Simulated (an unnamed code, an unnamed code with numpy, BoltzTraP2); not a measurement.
# Strain and the band edges of Zn2C (invented, antifluorite type)

Aim: how do the band edges of Zn2C (invented, antifluorite type) move and split under small strains? The cell was relaxed beforehand at this level; its volume lies 19.3 % over that of the starting entry.

Program: the unnamed code. Level of theory: DFT LDA, scalar-relativistic, plane waves, PAW. Results are calculated unless marked as measured.

Most raw output is cut from this account.

## 1. Starting point

It takes space group Fm-3m (No. 225, cubic). Conventional cell: a = 5.070 Å, b = 5.070 Å, c = 5.070 Å, α = 90.00°, β = 90.00°, γ = 90.00°. C has 8 Zn at 2.20 Å nearest. Zn has 4 C at 2.20 Å nearest. Farther neighbours are not listed.

## 2. Tight relaxation

The runs that follow take small differences, which need a base closer to rest than an ordinary relaxation gives.

The input, input.yaml:

```yaml
crystal:
  lattice:
    - [0.0, 2.534887832, 2.534887832]
    - [2.534887832, 0.0, 2.534887832]
    - [2.534887832, 2.534887832, 0.0]
  atoms:
    - { symbol: C, position: [0.0, 0.0, 0.0] }
    - { symbol: Zn, position: [0.25, 0.25, 0.25] }
    - { symbol: Zn, position: [0.75, 0.75, 0.75] }
kpoints:
  mp_grid: { grid: [12, 12, 12] }
hamiltonian:
  xc: lda
scf:
  occupations: { method: gaussian, width: 0.01 }
output:
  forces: true
  stress: true
  eigenvalues: true
relax:
  adjacent_minimum: "off"
  f_tol: 0.001
  max_steps: 60
  cell: { stress_tol: 0.01 }
```

Started as:

```sh
dft run input.yaml --threads 2 --pin off --max-ram 5120MiB --backend cpu --events-out ev --progress --plain --runs-dir out
```

The job ended after 5.3 s (2 threads of Arm Neoverse V1, shared host; peak memory 0.33 GiB; 9.9 s of CPU time).

Little changed from the start: no atom moved by 0.005 Å and no cell edge by 0.1 %.

This step gave:

| Quantity | Value |
| --- | --- |
| free energy | -6733.4953 eV |
| pressure | 3.44e-4 GPa |
| energy per atom | -2244.4984 eV |
| volume per atom | 10.86 Å³ |
| VBM k | 0, 0, 0 |
| CBM k | 0, 0, 0 |
| gap on the ground-state mesh | 0.1672 eV |
| direct gap on the ground-state mesh | 0.1672 eV |

## 3. Curvature at the band edges

Central differences along 13 directions give the curvature at each extremum. Two step lengths are used, which the caption names.

The input, input.yaml:

```yaml
crystal:
  lattice:
    - [0.0, 2.5351274891, 2.5351274891]
    - [2.5351274891, 0.0, 2.5351274891]
    - [2.5351274891, 2.5351274891, 0.0]
  atoms:
    - { symbol: C, position: [0.0, 0.0, 0.0] }
    - { symbol: Zn, position: [0.25, 0.25, 0.25] }
    - { symbol: Zn, position: [0.75, 0.75, 0.75] }
kpoints:
  mp_grid: { grid: [12, 12, 12] }
hamiltonian:
  xc: lda
scf:
  occupations: { method: gaussian, width: 0.01 }
  n_extra_bands: 9
output:
  eigenvalues: true
  eigenstates:
    kpoints:
      - [0.0, 0.0, 0.0]
      - [0.0, 0.003227825, 0.003227825]
      - [0.003227825, 0.0, 0.003227825]
      - [0.003227825, 0.003227825, 0.0]
      - [0.002282417, 0.002282417, 0.004564833]
      - [-0.002282417, 0.002282417, 0.0]
      - [0.002282417, 0.004564833, 0.002282417]
      - [-0.002282417, 0.0, 0.002282417]
      [... 204 more points cut here ...]
checkpoint:
  read: start.run
  write: ck
  compress: false
  write_wavefunctions: false
  write_every: 100000
```

The job ended after 3.7 s (2 threads; peak memory 0.32 GiB; 7.1 s of CPU time).

This step gave:

- gap: 0.1672 eV
- least direct gap at the extrema: 0.1672 eV

Principal masses from central differences at 0.008 and 0.03 1/Å; none where several bands meet, where no mass tensor could be fitted or where the gap at the point is too small for a parabola. Band extrema:

| band | point | k1 | k2 | k3 | valleys in the zone | degeneracy | E - E_VBM (eV) | direct gap there (eV) | m1 (m_e) | m2 (m_e) | m3 (m_e) | DOS mass of one valley (m_e) | conductivity mass (m_e) | non-parabolicity (1/eV) |
| --- | --- | --- | --- | --- | --- | --- | --- | --- | --- | --- | --- | --- | --- | --- |
| conduction | Γ | 0 | 0 | 0 | 1 | 1 | 0.1672 | 0.1672 | 0.0265 | 0.0265 | 0.0265 | 0.0265 | 0.0265 | 5.5 |
| conduction | X | 0 | -0.5 | -0.5 | 3 | 1 | 0.9926 | 5.004 | 0.281 | 0.281 | 0.865 | 0.409 | 0.363 | - |
| conduction | L | 0 | 0 | -0.5 | 4 | 1 | 1.052 | 2.253 | 0.151 | 0.151 | 4.56 | 0.469 | 0.222 | - |
| valence | Γ | 0 | 0 | 0 | 1 | 3 | 0 | 0.1672 | - | - | - | - | - | - |

The refined gap is 0.167 eV, within a few meV of the value on the ground-state mesh. The valence top is threefold here, which spin–orbit coupling would split.

## 4. Strained cell: uniform, +0.5 %

Uniform scaling of the cell gives the volume potentials and the stiffness against it.

The cell differs from the one that the last finished run ended in (a 3.585 → 3.603 Å, b 3.585 → 3.603 Å, c 3.585 → 3.603 Å).

The input, input.yaml:

```yaml
crystal:
  lattice:
    - [0.0, 2.5478031265, 2.5478031265]
    - [2.5478031265, 0.0, 2.5478031265]
    - [2.5478031265, 2.5478031265, 0.0]
  atoms:
    - { symbol: C, position: [0.0, 0.0, 0.0] }
    - { symbol: Zn, position: [0.25, 0.25, 0.25] }
    - { symbol: Zn, position: [0.75, 0.75, 0.75] }
kpoints:
  mp_grid: { grid: [10, 10, 10] }
hamiltonian:
  xc: lda
scf:
  occupations: { method: gaussian, width: 0.01 }
  n_extra_bands: 8
output:
  forces: true
  stress: true
  eigenvalues: true
  eigenstates: { kpoints: [[0.0, 0.0, 0.0], [0.0, 0.0, 0.0]] }
  write_potential: true
  volumetric_format: npy
```

Run time: 1.3 s. Hardware: 2 threads; peak memory 0.3 GiB; 2.4 s of CPU time.

From the run's Fermi level; bands 1 to 14 are filled. Levels at the listed points:

| k1 | k2 | k3 | band 12 (eV) | band 13 (eV) | band 14 (eV) | band 15 (eV) | band 16 (eV) | band 17 (eV) |
| --- | --- | --- | --- | --- | --- | --- | --- | --- |
| 0 | 0 | 0 | -0.0538 | -0.0538 | -0.0538 | 0.0528 | 4.065 | 4.065 |
| 0 | 0 | 0 | -0.0538 | -0.0538 | -0.0538 | 0.0528 | 4.065 | 4.065 |

The pressure is -2.40 GPa.

The run ends at a pressure of -2.40 GPa.

## 5. Strained cell: uniform, -0.5 %

The same strain reversed: the difference of the two runs gives the linear term.

The cell differs from the one that the last finished run ended in (a 3.603 → 3.567 Å, b 3.603 → 3.567 Å, c 3.603 → 3.567 Å).

Edit input.yaml of step 4 so:

```diff
@@ -2,5 +2,5 @@
   lattice:
-    - [0.0, 2.5478031265, 2.5478031265]
-    - [2.5478031265, 0.0, 2.5478031265]
-    - [2.5478031265, 2.5478031265, 0.0]
+    - [0.0, 2.5224518516, 2.5224518516]
+    - [2.5224518516, 0.0, 2.5224518516]
+    - [2.5224518516, 2.5224518516, 0.0]
   atoms:
```

Wall time 1.3 s (2 threads); peak memory 0.3 GiB; 2.3 s of CPU time.

From the run's Fermi level; bands 1 to 14 are filled. Levels at the listed points:

```
k1  k2  k3  band 12 (eV)  band 13 (eV)  band 14 (eV)  band 15 (eV)  band 16 (eV)  band 17 (eV)
 0   0   0       -0.1145       -0.1145       -0.1145         0.114         4.042         4.042
 0   0   0       -0.1145       -0.1145       -0.1145         0.114         4.042         4.042
```

The pressure is 2.55 GPa.

The run ends at a pressure of 2.55 GPa.

## 6. Strained cell: along z, +0.5 %

A stretch along z lowers the symmetry: it can split degenerate edges and shift valleys on the z axis against those on x and y.

The cell differs from the one that the last finished run ended in (a 3.567 → 3.594 Å, b 3.567 → 3.594 Å, c 3.567 → 3.585 Å).

Edit input.yaml of step 5 so:

```diff
@@ -2,5 +2,5 @@
   lattice:
-    - [0.0, 2.5224518516, 2.5224518516]
-    - [2.5224518516, 0.0, 2.5224518516]
-    - [2.5224518516, 2.5224518516, 0.0]
+    - [0.0, 2.5351274891, 2.5478031265]
+    - [2.5351274891, 0.0, 2.5478031265]
+    - [2.5351274891, 2.5351274891, 0.0]
   atoms:
```

It took 2.4 s on 2 threads; peak memory 0.34 GiB.

From the run's Fermi level; bands 1 to 14 are filled. Levels at the listed points:

```
k1  k2  k3  band 12 (eV)  band 13 (eV)  band 14 (eV)  band 15 (eV)  band 16 (eV)  band 17 (eV)
 0   0   0          -0.1       -0.0685       -0.0685         0.068         4.035         4.035
 0   0   0          -0.1       -0.0685       -0.0685         0.068         4.035         4.035
```

The run ends at a pressure of -0.83 GPa.

## 7. Strained cell: along z, -0.5 %

The opposite sign, so that central differences cancel the even orders.

The cell differs from the one that the last finished run ended in (a 3.594 → 3.576 Å, b 3.594 → 3.576 Å, γ 59.8 → 60.2°).

Edit input.yaml of step 6 so:

```diff
@@ -2,4 +2,4 @@
   lattice:
-    - [0.0, 2.5351274891, 2.5478031265]
-    - [2.5351274891, 0.0, 2.5478031265]
+    - [0.0, 2.5351274891, 2.5224518516]
+    - [2.5351274891, 0.0, 2.5224518516]
     - [2.5351274891, 2.5351274891, 0.0]
```

Elapsed: 2.4 s, on 2 threads; peak memory 0.33 GiB.

From the run's Fermi level; bands 1 to 14 are filled. Levels at the listed points:

```
k1  k2  k3  band 12 (eV)  band 13 (eV)  band 14 (eV)  band 15 (eV)  band 16 (eV)  band 17 (eV)
 0   0   0        -0.114        -0.114       -0.0837        0.0837         4.005         4.057
 0   0   0        -0.114        -0.114       -0.0837        0.0837         4.005         4.057
```

The run ends at a pressure of 0.82 GPa.

## 8. Strained cell: shear along [111], +0.5 %

A shear along [111] gives the trigonal potential and C44. The ions follow it, since the sublattices can shift against each other.

The cell differs from the one that the last finished run ended in (a 3.576 → 3.603 Å, b 3.576 → 3.603 Å, c 3.585 → 3.603 Å, α 59.9 → 59.3°, β 59.9 → 59.3°, γ 60.2 → 59.3°).

input.yaml, the sections that differ from step 7:

```yaml
crystal:
  lattice:
    - [0.0253512749, 2.5478031265, 2.5478031265]
    - [2.5478031265, 0.0253512749, 2.5478031265]
    - [2.5478031265, 2.5478031265, 0.0253512749]
  atoms:
    - { symbol: C, position: [0.0, 0.0, 0.0] }
    - { symbol: Zn, position: [0.25, 0.25, 0.25] }
    - { symbol: Zn, position: [0.75, 0.75, 0.75] }
relax:
  adjacent_minimum: "off"
  f_tol: 0.002
  max_steps: 30
# kpoints, hamiltonian, scf, output: as in step 7
```

Elapsed: 7 s, on 2 threads; peak memory 0.36 GiB.

From the run's Fermi level; bands 1 to 14 are filled. Levels at the listed points:

| k1 | k2 | k3 | band 12 (eV) | band 13 (eV) | band 14 (eV) | band 15 (eV) | band 16 (eV) | band 17 (eV) |
| --- | --- | --- | --- | --- | --- | --- | --- | --- |
| 0 | 0 | 0 | -0.118 | -0.0722 | -0.0722 | 0.0717 | 3.855 | 4.157 |
| 0 | 0 | 0 | -0.118 | -0.0722 | -0.0722 | 0.0717 | 3.855 | 4.157 |

## 9. Strained cell: shear along [111], -0.5 %

The cell differs from the one that the last finished run ended in (a 3.603 → 3.567 Å, b 3.603 → 3.567 Å, c 3.603 → 3.567 Å, α 59.3 → 60.7°, β 59.3 → 60.7°, γ 59.3 → 60.7°).

Edit input.yaml of step 8 so:

```diff
@@ -2,5 +2,5 @@
   lattice:
-    - [0.0253512749, 2.5478031265, 2.5478031265]
-    - [2.5478031265, 0.0253512749, 2.5478031265]
-    - [2.5478031265, 2.5478031265, 0.0253512749]
+    - [-0.0253512749, 2.5224518516, 2.5224518516]
+    - [2.5224518516, -0.0253512749, 2.5224518516]
+    - [2.5224518516, 2.5224518516, -0.0253512749]
   atoms:
```

It took 6.9 s on 2 threads; peak memory 0.35 GiB.

From the run's Fermi level; bands 1 to 14 are filled. Levels at the listed points:

```
k1  k2  k3  band 12 (eV)  band 13 (eV)  band 14 (eV)  band 15 (eV)  band 16 (eV)  band 17 (eV)
 0   0   0       -0.1061       -0.1061       -0.0669        0.0669         3.941         3.941
 0   0   0       -0.1061       -0.1061       -0.0669        0.0669         3.941         3.941
```

## 10. Deformation potentials

Levels of different cells share no zero. Differences between bands need none; single edges are taken against the potential at the nuclei.

This step: DFT LDA, scalar-relativistic, plane waves, PAW (unnamed code with numpy post-processing).

This step gave:

| Quantity | Value |
| --- | --- |
| bulk modulus | 164.9 GPa |
| conduction volume potential | -6.399 eV, from the electrostatic potential at the nuclei |
| valence volume potential | -2.336 eV, from the electrostatic potential at the nuclei |
| C11 | 336.2 GPa |
| C12 | 79.1 GPa |
| C44 | 72.4 GPa |
| shear deformation potential b | -2.061 eV (Bir-Pikus, valence band at Γ) |
| shear deformation potential d | -1.635 eV (Bir-Pikus, valence band at Γ) |
| volume deformation potential of the gap | -4.063 eV, dE_gap/dlnV |
| pressure coefficient of the gap | 24.6 meV/GPa |

Central differences at +-0.005; hydro per unit volume strain; trig: xy = yz = xz; mean over a degenerate set; potential at the nuclei: smooth potential under a Gaussian of 0.2 Å, mean over atoms; neither reference gives absolute potentials. Deformation, by row:

```csv
strain,band,point,kx (Å⁻¹),ky (Å⁻¹),kz (Å⁻¹),"dE/d(strain), from the electrostatic potential at the nuclei (eV)",the same from the deepest semicore band (eV),lowest branch less the mean (eV),highest branch less the mean (eV)
hydro,conduction,Γ,0,0,0,-6.399,-,-,-
hydro,valence,Γ,0,0,0,-2.336,-,0,0
zz,conduction,Γ,0,0,0,-6.401,-,-,-
zz,valence,Γ,0,0,0,-2.348,-,-4.121,2.061
trig,conduction,Γ,0,0,0,-0.077,-,-,-
trig,valence,Γ,0,0,0,-0.002,-,-5.664,2.832
```

One per cent more volume, by uniform scaling, moves the gap of 0.17 eV by -41 meV.

## 11. Results

```yaml
bulk_modulus: 164.9 GPa
conduction_volume_potential: -6.399 eV, from the electrostatic potential at the nuclei
valence_volume_potential: -2.336 eV, from the electrostatic potential at the nuclei
c11: 336.2 GPa
c12: 79.1 GPa
c44: 72.4 GPa
shear_deformation_potential_b: -2.061 eV (Bir-Pikus, valence band at Γ)
shear_deformation_potential_d: -1.635 eV (Bir-Pikus, valence band at Γ)
volume_deformation_potential_of_the_gap: -4.063 eV, dE_gap/dlnV
pressure_coefficient_of_the_gap: 24.6 meV/GPa
```

The gap changes by -4.06 eV per unit of uniform volume strain, and by 25 meV per GPa of hydrostatic pressure. Uniform shrinking of the cell opens the gap. Differences between bands need no reference. Shifts of a single edge depend on the reference, and the one used here is not absolute. The structure was built on a prototype and is not known to exist; its stability against other structures was not tested. Without spin–orbit coupling the valence top is threefold; the coupling would split off one band and change the heavy-hole masses.

[Launcher and loader lines and one remark on files are left out of these logs.]

[Logs are printed without paths, hosts, clocks, repeated set-up lines and the standing remarks that a program may print on its own settings, such as how far it seeks lower states.]

[Hosts, paths, dates, database ids (printed as entryN), source tags and the programs' standing remarks are cut or masked in the printed files.]
